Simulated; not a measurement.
# CuS in the rock-salt structure: does it carry moments?

Aim: find out whether CuS in the rock-salt structure keeps magnetic moments.

Main program and level: unnamed code; PBEsol with U = 6.6 eV on Cu d; plane waves, collinear spin, no spin–orbit coupling.

Most raw output is cut from this account.

## (1) Set-up

Symmetry: Fm-3m, No. 225, cubic system. The conventional cell has a = 4.932 Å, b = 4.932 Å, c = 4.932 Å, α = 90.00°, β = 90.00°, γ = 90.00°. Nearest to Cu lie 6 S at 2.47 Å. Nearest to S lie 6 Cu at 2.47 Å. rocksalt prototype, lattice guessed from radii. Farther neighbours and most contacts between anions are not listed.

This cell was built for the study (rocksalt prototype, lattice guessed from radii), not taken from an experiment; the compound need not form in this structure.

The cell was relaxed beforehand under PBE with U = 6.9 eV on Cu d, from parallel moments.

## (2) Which atoms carry moments

One run in the crystal's own cell, under PBEsol with U = 6.6 eV on Cu d, shows which elements keep a moment. Transition or f elements with 0.3 μB or more enter the spin model; moments induced on other atoms do not.

The input, input.yaml:

```yaml
crystal:
  lattice:
    - [0.0, 2.4661977035, 2.4661977035]
    - [2.4661977035, 0.0, 2.4661977035]
    - [2.4661977035, 2.4661977035, 0.0]
  atoms:
    - { symbol: Cu, position: [0.0, 0.0, 0.0], spin: 1.0 }
    - { symbol: S, position: [0.5, 0.5, 0.5] }
magnetization:
  spin_polarized: true
kpoints:
  mp_grid: { grid: [9, 9, 9] }
hamiltonian:
  xc: pbesol
  hubbard: { sites: [{ species: Cu, l: d, u_eff: 6.6 }] }
scf:
  occupations: { method: fermi_dirac, width: 0.05 }
output:
  eigenvalues: true
```

Started as:

```sh
dft run input.yaml --threads 1 --pin off --max-ram 3072MiB --backend cpu --events-out ev --progress --plain --runs-dir out
```

Elapsed: 3.4 s, on 1 thread of Arm Neoverse V2, shared host; peak memory 0.29 GiB.

No atom keeps a moment above 0.05 μB.

The run ends non-magnetic; no element reaches 0.3 μB.

## (3) Parallel start

The parallel start is run again with a narrower occupation width, which is kinder to small moments.

input.yaml, as its differences from that of step 2:

```diff
@@ -16,3 +16,3 @@
 scf:
-  occupations: { method: fermi_dirac, width: 0.05 }
+  occupations: { method: fermi_dirac, width: 0.04 }
 output:
```

It took 3 s on 1 thread; peak memory 0.29 GiB.

No atom keeps a moment above 0.05 μB.

The run ends non-magnetic.

## (4) Compensated q=(0,1/2,1/2) +− start

Some crystals lose a parallel moment but keep an opposed one, so this pattern is tried.

input.yaml, the sections that differ from step 3:

```yaml
crystal:
  lattice:
    - [0.0, 2.4661977035, 2.4661977035]
    - [4.932395407, 0.0, 4.932395407]
    - [4.932395407, 2.4661977035, 2.4661977035]
  atoms:
    - { symbol: Cu, position: [0.0, 0.0, 0.0], spin: 1.0 }
    - { symbol: Cu, position: [0.0, 0.5, 0.0], spin: -1.0 }
    - { symbol: S, position: [0.5, 0.0, 0.5] }
    - { symbol: S, position: [0.5, 0.5, 0.5] }
output:
  eigenvalues: true
  write_density: true
  write_potential: true
  elf: true
  volumetric_format: npy
# magnetization, kpoints, hamiltonian, scf: as in step 3
```

Elapsed: 12 s, on 1 thread; peak memory 0.49 GiB.

No atom keeps a moment above 0.05 μB.

The run ends non-magnetic.

## (5) Compensated q=(0,0,1/2) +− start

This run holds the same structure in another cell (b 6.975 → 3.488 Å, c 6.041 → 6.975 Å, α 30.0 → 60.0°, β 54.7 → 60.0°).

input.yaml, the sections that differ from step 4:

```yaml
crystal:
  lattice:
    - [0.0, 2.4661977035, 2.4661977035]
    - [2.4661977035, 0.0, 2.4661977035]
    - [4.932395407, 4.932395407, 0.0]
  atoms:
    - { symbol: Cu, position: [0.0, 0.0, 0.0], spin: 1.0 }
    - { symbol: Cu, position: [0.0, 0.0, 0.5], spin: -1.0 }
    - { symbol: S, position: [0.5, 0.5, 0.25] }
    - { symbol: S, position: [0.5, 0.5, 0.75] }
kpoints:
  mp_grid: { grid: [10, 10, 5] }
output:
  eigenvalues: true
# magnetization, hamiltonian, scf: as in step 4
```

Elapsed: 7.6 s, on 1 thread; peak memory 0.45 GiB.

No atom keeps a moment above 0.05 μB.

The run ends non-magnetic.

## (6) Results

| Quantity | Value |
| --- | --- |
| start “parallel +” | non-magnetic |
| start “compensated q=(0,1/2,1/2) +−” | non-magnetic |
| start “compensated q=(0,0,1/2) +−” | non-magnetic |

What this shows: CuS in the rock-salt structure keeps no moment at this level from any start that finished. In an undistorted cell degenerate orbitals stay equally filled, which can quench a moment that a distorted cell would keep. The cell was built from a prototype and relaxed; a distortion that needs a larger cell, or another structure that the compound may prefer, is not captured.

[Logs and program files are shortened in this print: banners, set-up blocks, solver, clock and traceback lines can be left out without a mark of their own.]

[Logs are printed without paths, hosts, clocks, repeated set-up lines and the standing remarks that a program may print on its own settings, such as how far it seeks lower states.]

[Hosts, paths, dates, database ids (printed as entryN), source tags and the programs' standing remarks are cut or masked in the printed files.]

[Where a cell is said to come from a database of computed structures, the database is the Materials Project.]
